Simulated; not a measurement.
## PtSSe/PtSSe (1T bilayer): band gap by G0W0 on PBEsol

Wanted: the gap of PtSSe/PtSSe (1T bilayer) with a many-body correction, and the time that it takes.

Calculated with an electronic-structure code; PBEsol, then G0W0 on it, plane waves, PAW.

## (1) Starting point

The cell holds 6 atoms: 2 Pt, 2 S and 2 Se. Its edges and angles: a = 3.660 Å, b = 3.660 Å, c = 43.400 Å, α = 90.0°, β = 90.0°, γ = 120.0°. Regions: layer 1 (PtSSe), 3 atoms (1 Pt, 1 S and 1 Se); layer 2 (PtSSe), 3 atoms (1 Pt, 1 S and 1 Se). Vacuum lies along c.

The start is a generated structure, not a measured one. At the settings of the band run the largest force is still 0.11 eV/Å. Spin-orbit coupling is left out unless a step names it. The Coulomb interaction is cut off across the vacuum.

The logs state that the PAW files were generated under PBE.

## (2) Relaxing the structure

The structure is relaxed first.

This step: DFT, PBEsol-D3(BJ), plane waves, PAW; PAW set soft_1.

Contents of input.yaml:

```yaml
crystal:
  lattice:
    - [3.66, 0.0, 0.0]
    - [-1.83, 3.1696529779, 0.0]
    - [0.0, 0.0, 43.4]
  atoms:
    - { symbol: Pt, position: [0.0, 0.0, 0.4359447004] }
    - { symbol: S, position: [0.3333333333, 0.6666666667, 0.465437788] }
    - { symbol: Se, position: [0.6666666667, 0.3333333333, 0.4064516129] }
    - { symbol: Pt, position: [0.6666666667, 0.3333333333, 0.5640552996] }
    - { symbol: S, position: [0.0, 0.0, 0.534562212] }
    - { symbol: Se, position: [0.3333333333, 0.6666666667, 0.5935483871] }
  periodic: [true, true, false]
kpoints:
  mp_grid: { grid: [6, 6, 1] }
hamiltonian:
  xc: pbesol
  dispersion: d3bj
  pseudopotentials: { kind: paw, paw: { folder: soft_1 }, xc_functional: pbe }
scf:
  occupations: { method: fermi_dirac, width: 0.02 }
relax:
  f_tol: 0.01
  max_steps: 100
  cell: {}
output:
  write_density: true
  write_potential: true
  elf: true
  volumetric_format: npy
```

Run with:

```bash
> dft run input.yaml --threads 8 --pin off --max-ram 17510MiB --backend cpu --events-out ev --progress --plain --runs-dir out
```

Numbers of over 12 decimals in the logs are rounded to 6 here.

The program printed:

```text
Engine: dft, aarch64-unknown-linux-gnu
Pseudopotentials: kind: paw
Pseudopotential: Pt, paw, valence charge 18, recommended cutoff 420 eV (normal), soft_1/Pt.paw
Pseudopotential: S, paw, valence charge 6, recommended cutoff 420 eV (normal), soft_1/S.paw
Pseudopotential: Se, paw, valence charge 16, recommended cutoff 420 eV (normal), soft_1/Se.paw
Functional definition: PBEsol
  exchange = pbesol_x
  correlation = pbesol_c
Crystal: 6 atoms, lattice volume = 503.480 Å³
Basis set: ecut = 420 eV, 9769 PW (Γ), exchange–correlation on 50×50×600 points (8 copies of the dense FFT grid, shifted against one another)
Bands: 48, of which v1, the nominal top of the filled ones, is band 40 counted from 1 (39 counted from 0)
Symmetry: 6 space group operations
Space group: P3m1 (ITA 156), of the structure as read, at distance tolerance 8.0e-5 Å
k-points: 7 of 36 (time reversal used)
Non-local potential: Pt, projectors of the file, l = 0: 3, l = 1: 2, l = 2: 2, l = 3: 1
Non-local potential: S, projectors of the file, l = 0: 2, l = 1: 2, l = 2: 1
Non-local potential: Se, projectors of the file, l = 0: 2, l = 1: 2, l = 2: 3, l = 3: 1
PAW form: soft (Blöchl's): semilocal exchange-correlation on the pseudo side does not see the compensation charge
PAW frozen core: Pt, regenerated for the run's functional, and the local potential with it (the file was generated under x = pbe(κ = 0.804, μ = 0.219515), c = pbe(β = 0.066725))
PAW frozen core: S, regenerated for the run's functional, and the local potential with it (the file was generated under x = pbe(κ = 0.804, μ = 0.219515), c = pbe(β = 0.066725))
PAW frozen core: Se, regenerated for the run's functional, and the local potential with it (the file was generated under x = pbe(κ = 0.804, μ = 0.219515), c = pbe(β = 0.066725))
PAW one-centre angular grid: Pt, 590 points (default); XC on 64 Gauss nodes
PAW one-centre angular grid: S, 110 points (default); XC on 64 Gauss nodes
PAW one-centre angular grid: Se, 590 points (default); XC on 64 Gauss nodes
Initial density: superposition of atomic densities (neutral atoms: chi_scale 0, normalization atom)
Initial wavefunctions: pseudopotential atomic-orbital guess
Functional: x = pbesol(κ = 0.804, μ = 0.123457), c = pbesol(β = 0.046)
SCF iter   1: F=—  HF=-37394.992830 eV  |F-HF|=—  |Δ(HF+E_count)|=         —  Δρ=4.39e-2  dr2=1.19e1  ethr=3.10e-3  ⟨swp⟩=17.6  Hψ=2246  notcnv=0
preconditioner: auto → Resta (q_TF=auto, 2.008 Å⁻¹)  ε∞=2.5  [insulator: Δε(μ)=1.677 eV  Ē_g=8.942 eV  σ=0.020 eV  W_gap=1.00  n_scr=56 (ndim 8)  ℏωp=11.0 eV  f_vac=0.727  D(μ)=0.00/eV (n_scr^D=0)  ε∞_Penn≈2.5  vacuum switching on, ρ_ref=5.8e-3 e/Å³]
SCF iter   2: F=—  HF=-37394.060425 eV  |F-HF|=—  |Δ(HF+E_count)|=   9.32e-1  Δρ=2.65e-2  dr2=8.55e0  ethr=3.10e-3  ⟨swp⟩=4.4  Hψ=940  notcnv=0  defer=28
SCF iter   3: F=—  HF=-37392.851576 eV  |F-HF|=—  |Δ(HF+E_count)|=    1.21e0  Δρ=1.05e-2  dr2=1.03e0  ethr=3.10e-3  ⟨swp⟩=4.1  Hψ=769  notcnv=0  defer=18
SCF iter   4: F=—  HF=-37392.771728 eV  |F-HF|=—  |Δ(HF+E_count)|=   7.98e-2  Δρ=7.36e-3  dr2=2.10e-1  ethr=1.29e-3  ⟨swp⟩=3.3  Hψ=559  notcnv=0  defer=26
SCF iter   5: F=—  HF=-37392.757797 eV  |F-HF|=—  |Δ(HF+E_count)|=   1.39e-2  Δρ=2.93e-3  dr2=1.07e-1  ethr=2.63e-4  ⟨swp⟩=3.0  Hψ=486  notcnv=0  defer=26
SCF iter   6: F=—  HF=-37392.748206 eV  |F-HF|=—  |Δ(HF+E_count)|=   9.59e-3  Δρ=7.38e-4  dr2=1.47e-2  ethr=1.34e-4  ⟨swp⟩=2.9  Hψ=453  notcnv=0  defer=26
SCF iter   7: F=—  HF=-37392.747711 eV  |F-HF|=—  |Δ(HF+E_count)|=   4.95e-4  Δρ=2.85e-4  dr2=1.91e-3  ethr=1.83e-5  ⟨swp⟩=2.9  Hψ=545  notcnv=0  defer=26
SCF iter   8: F=—  HF=-37392.747708 eV  |F-HF|=—  |Δ(HF+E_count)|=   3.15e-6  Δρ=1.58e-4  dr2=3.08e-4  ethr=2.39e-6  ⟨swp⟩=2.4  Hψ=468  notcnv=0  defer=26
SCF iter   9: F=—  HF=-37392.747758 eV  |F-HF|=—  |Δ(HF+E_count)|=   5.01e-5  Δρ=7.41e-5  dr2=5.30e-5  ethr=3.85e-7  ⟨swp⟩=3.1  Hψ=596  notcnv=0  defer=26
SCF iter  10: F=—  HF=-37392.747698 eV  |F-HF|=—  |Δ(HF+E_count)|=   6.01e-5  Δρ=2.92e-5  dr2=8.71e-6  ethr=6.63e-8  ⟨swp⟩=2.9  Hψ=538  notcnv=0  defer=26
SCF iter  11: F=—  HF=-37392.747697 eV  |F-HF|=—  |Δ(HF+E_count)|=   6.77e-7  Δρ=1.17e-5  dr2=8.67e-7  ethr=1.09e-8  ⟨swp⟩=3.0  Hψ=554  notcnv=0  defer=26
SCF iter  12: F=—  HF=-37392.747698 eV  |F-HF|=—  |Δ(HF+E_count)|=   7.52e-7  Δρ=9.14e-6  dr2=1.22e-6  ethr=1.08e-9  ⟨swp⟩=3.0  Hψ=678  notcnv=0  defer=26
SCF iter  13: F=—  HF=-37392.747698 eV  |F-HF|=—  |Δ(HF+E_count)|=   5.36e-8  Δρ=3.11e-6  dr2=2.49e-7  ethr=1.08e-9  ⟨swp⟩=2.4  Hψ=435  notcnv=0  defer=26
SCF iter  14: F=-37392.747698 eV  HF=-37392.747698 eV  |F-HF|=1.05e-9  |Δ(HF+E_count)|=   2.18e-8  Δρ=1.05e-6  dr2=1.35e-8  ethr=1.25e-10  ⟨swp⟩=14.1  Hψ=2951  notcnv=0
SCF 1 converged in 14 iterations: F = -37392.747698 eV  dr2 = 1.35e-8
  greatest PAW one-centre occupation: 1.000 electrons in one spin orbital (limit 2), on the Pt atom at site 3 (counted from 0), in its partial waves of l = 0
relax step   1: F+E_penalty+E_count = -37392.74769786 eV  Δ(F+E_penalty+E_count) = +0.000e0 eV  max|allowed force component| = 1.160e0 eV/Å  Δτ_max = 0.0000 Å  P = -6.956 N/m  Ω = 503.480 Å³  fix = [c, alpha, beta]  reactions: c +0.000 N/m  (14 SCF iters, dr2 threshold 1.00e-7 eV, accepted)
[...]
relax step   2: F+E_penalty+E_count = -37393.00154803 eV  Δ(F+E_penalty+E_count) = -2.539e-1 eV  max|allowed force component| = 3.371e-1 eV/Å  Δτ_max = 0.1926 Å  P = +0.440 N/m  Ω = 485.352 Å³  energy of the carried Pulay correction = +1.096e-3 eV  fix = [c, alpha, beta]  reactions: c +0.000 N/m  (11 SCF iters, dr2 threshold 6.00e-7 eV, accepted)
[...]
relax step   3: F+E_penalty+E_count = -37393.05977136 eV  Δ(F+E_penalty+E_count) = -5.822e-2 eV  max|allowed force component| = 1.520e-1 eV/Å  Δτ_max = 0.1907 Å  P = +0.104 N/m  Ω = 480.150 Å³  energy of the carried Pulay correction = +1.418e-3 eV  fix = [c, alpha, beta]  reactions: c +0.000 N/m  (11 SCF iters, dr2 threshold 6.00e-7 eV, accepted)
[...]
relax step   4: F+E_penalty+E_count = -37393.06322976 eV  Δ(F+E_penalty+E_count) = -3.458e-3 eV  max|allowed force component| = 1.060e-1 eV/Å  Δτ_max = 0.1328 Å  P = +0.568 N/m  Ω = 484.533 Å³  energy of the carried Pulay correction = +1.146e-3 eV  fix = [c, alpha, beta]  reactions: c +0.000 N/m  (11 SCF iters, dr2 threshold 6.00e-7 eV, accepted)
[...]
relax step   5: F+E_penalty+E_count = -37393.06977395 eV  Δ(F+E_penalty+E_count) = -6.544e-3 eV  max|allowed force component| = 2.701e-2 eV/Å  Δτ_max = 0.0498 Å  P = -0.080 N/m  Ω = 485.671 Å³  energy of the carried Pulay correction = +1.076e-3 eV  fix = [c, alpha, beta]  reactions: c -0.000 N/m  (9 SCF iters, dr2 threshold 6.00e-7 eV, accepted)
[...]
relax step   6: F+E_penalty+E_count = -37393.06986290 eV  Δ(F+E_penalty+E_count) = -8.894e-5 eV  max|allowed force component| = 9.881e-3 eV/Å  Δτ_max = 0.0042 Å  P = +0.006 N/m  Ω = 485.464 Å³  energy of the carried Pulay correction = +1.089e-3 eV  fix = [c, alpha, beta]  reactions: c +0.000 N/m  (8 SCF iters, dr2 threshold 4.56e-8 eV, accepted)
[...]
relax step   7: F+E_penalty+E_count = -37393.06868846 eV  Δ(F+E_penalty+E_count) = +1.174e-3 eV  max|allowed force component| = 9.989e-3 eV/Å  Δτ_max = 0.0000 Å  P = +0.009 N/m  Ω = 485.464 Å³  fix = [c, alpha, beta]  reactions: c +0.000 N/m  stress off target by 9.13e-3 N/m on what of the cell is left free  SCF on the basis re-selected at this cell (its energy is not comparable with the rows above)  (9 SCF iters)
basis re-selected at this cell: Δ(F+E_penalty+E_count) = +1.174e-3 eV, ΔP = +0.004 N/m vs the last step (what re-selecting the basis moved, of the pressure what is left beyond the Pulay correction that the steps carried, after the strain that the cell walked since its last selection, with what the two solves' SCF thresholds leave and, on support functions, any second-order correction that the steps lacked; it is no m [...]
SCF converged after 9 iterations
Free energy (F): -37393.068688 eV
Harris-Foulkes:  -37393.068688 eV  (|F-HF|=4.00e-10)
Internal energy: -37393.068688 eV  (E = F + TS)
E sigma→0 (E₀):  -37393.068688 eV
Fermi energy:    -4.591724 eV
--- Per-component energies (eV) ---
  E_band       = -2644.797414
  E_kinetic    = 1625.850864
  E_local      = -399428.804754  (includes V_loc(G=0)·N_el)
  E_nonlocal   = -221.986254
  E_hartree    = 198653.700635
  E_xc         = -807.506054
  E_vxc        = -888.096015  (∫ρ·V_xc dr)
  E_paw        = -24049.169454  (= ΣΔE_a)
  E_vpaw       = -1039.163683  (= ΣTr[D̂ρ^β])
  E_aug_tail   = 0.001517  (compensation charges beyond the density's cutoff)
  E_ewald      = 186833.982207
  E_disp       = -1.852262  (pairwise vdW)
  E_core_change = 2.714865  (= ΣΔE_core)
  E_smearing   = -0.000000  (= −TS)
  E_closure    = -0.000000  (closes the sum)
  Σ components = -37393.068688   (vs F -37393.068688, Δ=0.00e0)
--- Forces (eV/Å), atoms counted from 1 ---
  atom   1  Pt     0.00000000    -0.00000000    -0.00998914
  atom   2  S     -0.00000000    -0.00000000     0.00304399
  atom   3  Se     0.00000000     0.00000000     0.00593432
  atom   4  Pt    -0.00000000    -0.00000000    -0.00467713
  atom   5  S      0.00000000    -0.00000000    -0.00089548
  atom   6  Se     0.00000000     0.00000000     0.00658337
  max |Σ_I F_I| component: 7.09e-8 eV/Å
--- 2D stress c σ (N/m, compression-positive) ---
        0.009128      -0.000000       0.000000
        0.000000       0.009128      -0.000000
        0.000000      -0.000000       0.000000
  P = ½ c Tr σ = 0.0091 N/m
--- Band table (eV; the first three rows and the last of 7) ---
  k-point 0: bands = [... 36 lower, -6.0053, -5.6913, -5.6913, -5.1535, -2.6803, -2.6803, -2.3327, -2.3327, ... 4 higher]
  k-point 1: bands = [... 36 lower, -6.0177, -5.9325, -5.6792, -4.9892, -3.8020, -3.5067, -3.0790, -2.6457, ... 4 higher]
  k-point 2: bands = [... 36 lower, -6.7510, -6.4174, -6.3516, -5.9689, -3.9059, -3.2682, -3.1751, -2.6569, ... 4 higher]
  k-point 6: bands = [... 36 lower, -6.7883, -6.7496, -6.4417, -6.2209, -4.2162, -3.9153, -3.5495, -2.9856, ... 4 higher]
  ° read free of the cell's end (the report's vacuum.weakly_bound_levels)
--- Relaxed structure (6 steps of the walk, 6 accepted, 1 SCFs on fresh bases) ---
  F+E_penalty+E_count = -37393.06868846 eV   max|allowed force component| = 9.989e-3 eV/Å   (the final SCF, on the basis selected at the relaxed cell)
  cell:  # Å, volume = 485.4636 Å³
    - [3.593918, 0.0, 0]
    - [-1.796959, 3.112424, 0]
    - [0, 0, 43.4]
  atoms:
    - { symbol: Pt, position: [0, 0, 0.445259] }
    - { symbol: S, position: [0.333333, 0.666667, 0.472827] }
    - { symbol: Se, position: [0.666667, 0.333333, 0.414347] }
    - { symbol: Pt, position: [0.666667, 0.333333, 0.554655] }
    - { symbol: S, position: [0, 0, 0.527342] }
    - { symbol: Se, position: [0.333333, 0.666667, 0.585570] }
```

The job ended after 19 s (8 threads of Arm Neoverse V1, shared host; peak memory 1.1 GiB; 2.4 min of CPU time).

Relaxation path:

```tsv
step	energy less that of the first step (eV)	largest force component (eV/Å)	volume (Å³)
1	0.0000	1.1599	503.48
2	-0.2539	0.3371	485.35
3	-0.3121	0.1520	480.15
4	-0.3155	0.1060	484.53
5	-0.3221	0.0270	485.67
6	-0.3222	0.0099	485.46
7*	-0.3210	0.0100	485.46
```

Relaxation steps marked * repeat the geometry before them on a plane-wave basis chosen anew for their cell, so energy and pressure can jump there.

Forces are held to the 6 operations that the run works with; a distortion that breaks them can't arise in this run.

```tsv
cell as run	before	after	change
a (Å)	3.660	3.594	-1.8 %
b (Å)	3.660	3.594	-1.8 %
```

The atoms that moved most (Å, along periodic axes as changes of fractional coordinates times the final cell, across vacuum about the mean position):

```tsv
atom	dx	dy	dz	length
Pt4	0.000	0.000	-0.408	0.408
Pt1	0.000	0.000	0.404	0.404
Se6	0.000	0.000	-0.346	0.346
Se3	0.000	0.000	0.343	0.343
S2	0.000	0.000	0.321	0.321
S5	0.000	0.000	-0.313	0.313
```

The relaxed structure:

```xyz
6
Lattice="3.5939 0.0000 0.0000 -1.7970 3.1124 0.0000 0.0000 0.0000 43.4000" Properties=species:S:1:pos:R:3
Pt    0.0000    0.0000   19.3242
S     0.0000    2.0749   20.5207
Se    1.7970    1.0375   17.9827
Pt    1.7970    1.0375   24.0720
S     0.0000    0.0000   22.8866
Se    0.0000    2.0749   25.4137
```

## (3) The PBEsol band structure

Levels along a band path and on the mesh show where this functional puts the band edges.

This step: DFT, PBEsol, plane waves, PAW; PAW set soft_1.

The cell differs from the one that the last finished run ended in (c 43.400 → 38.100 Å).

Contents of input.yaml:

```yaml
crystal:
  lattice:
    - [3.5939179393, 0.0, 0.0]
    - [-1.7969589697, 3.1124242346, 0.0]
    - [0.0, 0.0, 38.1]
  atoms:
    - { symbol: Pt, position: [0.0, 0.0, 0.4376916655] }
    - { symbol: S, position: [0.3333333333, 0.6666666667, 0.469094015] }
    - { symbol: Se, position: [0.6666666667, 0.3333333333, 0.4024793066] }
    - { symbol: Pt, position: [0.6666666667, 0.3333333333, 0.5623057712] }
    - { symbol: S, position: [0.0, 0.0, 0.5311928772] }
    - { symbol: Se, position: [0.3333333333, 0.6666666667, 0.5975206934] }
  periodic: [true, true, false]
kpoints:
  mp_grid: { grid: [6, 6, 1] }
  band_path:
    path:
      - [0, 0, 0]
      - [0.5, 0, 0]
      - [0.3333333333333, 0.3333333333333, 0]
      - [0, 0, 0]
    npoints: 10
hamiltonian:
  xc: pbesol
  pseudopotentials: { kind: paw, paw: { folder: soft_1 }, xc_functional: pbe }
scf:
  occupations: { method: fermi_dirac, width: 0.02 }
  n_extra_bands: 6
output:
  eigenvalues: true
  forces: true
  stress: true
  write_density: true
  write_potential: true
  elf: true
  volumetric_format: npy
```

The program printed:

```text
[...]
Crystal: 6 atoms, lattice volume = 426.179 Å³
Basis set: ecut = 420 eV, 8191 PW (Γ), exchange–correlation on 50×50×512 points (8 copies of the dense FFT grid, shifted against one another)
Bands: 46, of which v1, the nominal top of the filled ones, is band 40 counted from 1 (39 counted from 0)
Symmetry: 6 space group operations
[...]
k-points: 7 of 36 (time reversal used)
[...]
SCF iter   1: F=—  HF=-37393.373631 eV  |F-HF|=—  |Δ(HF+E_count)|=         —  Δρ=4.69e-2  dr2=1.08e1  ethr=3.10e-3  ⟨swp⟩=18.1  Hψ=2242  notcnv=0
[...]
SCF iter  14: F=-37391.216440 eV  HF=-37391.216440 eV  |F-HF|=1.46e-9  |Δ(HF+E_count)|=   3.94e-9  Δρ=9.26e-7  dr2=1.89e-8  ethr=1.25e-10  ⟨swp⟩=27.4  Hψ=3318  notcnv=0
SCF 1 converged in 14 iterations: F = -37391.216440 eV  dr2 = 1.89e-8
[...]
NSCF: frozen V_eff on 31 k-points
WARN: The output density's exchange-correlation potential varies sharply where the density is thin. Do not read a vacuum level from v_tot or v_xc, or from such a field of the output density. On a cell that repeats whose density bears no net charge and no dipole along the vacuum's axis use v_es (v_loc + v_h of the components); under efield.dipole_correction with no amplitude use v_es + v_field, which holds any externa [...]
SCF converged after 14 iterations
Free energy (F): -37391.216440 eV
[...]
Internal energy: -37391.216440 eV  (E = F + TS)
E sigma→0 (E₀):  -37391.216440 eV
Fermi energy:    -4.591880 eV
[...]
--- Forces (eV/Å), atoms counted from 1 ---
  atom   1  Pt    -0.00000000    -0.00000000    -0.11015405
  atom   2  S     -0.00000000    -0.00000000    -0.03781446
  atom   3  Se     0.00000000     0.00000000    -0.08558655
  atom   4  Pt    -0.00000000    -0.00000000     0.09220694
  atom   5  S     -0.00000000    -0.00000000     0.04359430
  atom   6  Se     0.00000000     0.00000000     0.09776384
  max |Σ_I F_I| component: 1.00e-5 eV/Å
--- 2D stress c σ (N/m, compression-positive) ---
        2.740068      -0.000000       0.000000
        0.000000       2.740068       0.000000
        0.000000       0.000000       0.000000
  P = ½ c Tr σ = 2.7401 N/m
--- Band table (eV; the first three rows and the last of 7) ---
  k-point 0: bands = [... 36 lower, -6.0054, -5.6914, -5.6914, -5.1537, -2.6805, -2.6805, -2.3329, -2.3329, ... 2 higher]
  k-point 1: bands = [... 36 lower, -6.0179, -5.9327, -5.6794, -4.9893, -3.8022, -3.5068, -3.0792, -2.6458, ... 2 higher]
  k-point 2: bands = [... 36 lower, -6.7512, -6.4175, -6.3517, -5.9691, -3.9061, -3.2684, -3.1753, -2.6571, ... 2 higher]
  k-point 6: bands = [... 36 lower, -6.7884, -6.7498, -6.4419, -6.2210, -4.2164, -3.9154, -3.5497, -2.9857, ... 2 higher]
```

Run time: 7.8 s. Hardware: 8 threads; peak memory 1.4 GiB; 59 s of CPU time.

Numbers from this step:

* filled bands: 40
* gap: 0.4874 eV
* valence top at: k = (0.067, 0.067, 0.000)
* conduction bottom at: k = (0.267, 0.267, 0.000)
* least direct gap: 1.182 eV
* cell height: 38.1 Å
* thickness between outer atoms: 7.431 Å
* ionisation potential (top face): 4.831 eV
* electron affinity (top face): 4.343 eV

Over mesh and path the gap is 0.487 eV, from k = (0.067, 0.067, 0.000) to k = (0.267, 0.267, 0.000). The least direct gap found is 1.182 eV, at k = (0.100, 0.100, 0.000). On the 6×6×1 mesh alone the same run gives 0.773 eV, so that mesh misses an edge of PBEsol: 0.773 − 0.487 = +0.286 eV. The program's warnings for this run: xc potential rough in thin density.

Electronic bands along the path, in eV, zero at the top of the highest nominally filled band:

```tsv
point	band 37	band 38	band 39	band 40	band 41	band 42	band 43	band 44
Γ	-1.24	-0.93	-0.93	-0.39	2.08	2.08	2.43	2.43
halfway	-1.51	-1.28	-1.16	-0.81	0.49	1.31	1.56	2.03
M	-2.84	-2.72	-2.47	-2.06	1.67	1.69	1.86	2.27
halfway	-2.34	-2.13	-1.87	-1.55	1.01	1.09	1.59	1.92
K	-2.03	-1.99	-1.68	-1.46	0.55	0.85	1.21	1.78
halfway	-1.70	-1.46	-1.10	-0.68	0.73	0.99	1.16	1.76
Γ	-1.24	-0.93	-0.93	-0.39	2.08	2.08	2.43	2.43
```

Electrostatic potential energy in the ca plane at fractional y = 0.000, with atoms of Pt and S within 0.2 Å of it. With pseudopotentials it is smooth inside the atoms' cores, unlike the true potential.

Ten even steps from '0' (-51 eV) to '9' (0 eV), each cell a mean:
```
99999999999999999840000589996110289999999999
99999999999999999973114899998534789999999999
99999999999999999888778899999988888888999999
99999999999999998889999889999999877888899999
99999999999999988789999888999999877787889999
99999999999999998888888889999999888888899999
99999999999999999986447899999867889999999999
99999999999999999861001699997301489999999999
99999999999999999840000589995121179999999999
```
Columns run along c (16.0 Å, from fractional 0.24 to 0.66 of the cell; values clipped at the 3rd and 97th percentile), rows up along a (3.6 Å). Atoms in or near the plane, at fractional coordinates: Pt at (0.44, 0.00), S at (0.53, 0.00).

ELF in the ca plane at fractional y = 0.000, with atoms of Pt and S within 0.2 Å of it. It is the smooth field of the valence electrons, not physical close to the nuclei.

Values, 5 rows by 16 columns, each cell a mean:
```
0.00 0.00 0.00 0.00 0.00 0.01 0.07 0.27 0.51 0.42 0.14 0.73 0.54 0.42 0.10 0.08
0.00 0.00 0.00 0.00 0.01 0.09 0.41 0.52 0.31 0.38 0.37 0.26 0.51 0.29 0.44 0.50
0.00 0.00 0.00 0.00 0.01 0.18 0.62 0.63 0.27 0.45 0.57 0.09 0.21 0.31 0.59 0.69
0.00 0.00 0.00 0.00 0.00 0.06 0.29 0.43 0.35 0.35 0.27 0.40 0.66 0.32 0.34 0.37
0.00 0.00 0.00 0.00 0.00 0.00 0.04 0.27 0.56 0.48 0.14 0.78 0.35 0.44 0.06 0.04
```
Columns run along c (16.0 Å, from fractional 0.21 to 0.63 of the cell), rows up along a (3.6 Å). Atoms in or near the plane, at fractional coordinates: Pt at (0.44, 0.00), S at (0.53, 0.00).

[end of part 1 of 2]

[Paths, hosts, dates, memory and timing lines, banners, echoed tables and standing remarks are left out of the program output.]

[Logs are printed without paths, hosts, clocks, repeated set-up lines and the standing remarks that a program may print on its own settings, such as how far it seeks lower states.]

[Runs of the session that timed out or met a known fault of the program may be left out.]

[Cells called generated may have been cut or substituted from an entry of the Crystallography Open Database or the Materials Project.]

[Hosts, paths, dates, database ids (printed as entryN), source tags and the programs' standing remarks are cut or masked in the printed files.]
